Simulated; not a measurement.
**(SrO)2(KF)1 [001] superlattice, started as rocksalt type: from the cell to its phonons**

The structure is tetragonal, space group I4/mmm (No. 139). The conventional cell has a = 3.576 Å, b = 3.576 Å, c = 15.454 Å, α = 90.00°, β = 90.00°, γ = 90.00°. F has 4 K at 2.53 Å and 2 Sr at 2.61 Å nearest. Nearest to K lie 4 F at 2.53 Å and 2 O at 2.67 Å. O has 5 Sr at 2.45 to 2.53 Å and 1 K at 2.67 Å nearest. Sr has 5 O at 2.45 to 2.53 Å and 1 F at 2.61 Å nearest. Farther neighbours and most contacts between anions are not listed.

```yaml
method: DFT LDA, scalar-relativistic, plane waves, PAW
program: unnamed code
settings_of_one_run: cutoff 420 eV, 8×8×8 k-mesh, fixed occupations
cost: 1 run, 6.6 min in all on 8 threads of Arm Neoverse V2, shared host (the runs of this entry)
notes: The structure was built from a prototype and need not be the compound’s stable phase. The program’s warnings: symmetry narrowed by fft grid. The starting cell was built on a prototype and not taken from a measurement, so the phase need not exist. With the macroscopic field of the longitudinal modes the top of the zone-centre spectrum lies at 452 cm⁻¹, against 353 cm⁻¹ without it. These are harmonic frequencies at zero temperature: anharmonic shifts, linewidths and thermal expansion are left out.
space_group_within_0p01_a: I4/mmm
volume_per_atom: 16.5 Å³
gap_on_the_k_mesh: 3.39 eV
highest_optical_mode_at_the_zone_centre_no_lo_to_term: 353 cm⁻¹
top_of_the_zone_centre_spectrum_with_the_field: 452 cm⁻¹
lowest_optical_zone_centre_mode: 90.0 cm⁻¹
mean_high_frequency_dielectric_constant: 3.24
mean_static_dielectric_constant: 13.3
largest_born_charge_third_of_the_trace: 2.35 e
imaginary_modes_at_gamma_the_only_wavevector_solved: none
```

The structure is stable against zone-centre distortions, since no mode there is imaginary; other wavevectors were not solved, so zone-boundary instabilities are untested. Without the field, the optical modes at Γ span 90 to 353 cm⁻¹.

[Logs are printed without paths, hosts, clocks, repeated set-up lines and the standing remarks that a program may print on its own settings, such as how far it seeks lower states.]

[Hosts, paths, dates, database ids (printed as entryN), source tags and the programs' standing remarks are cut or masked in the printed files.]
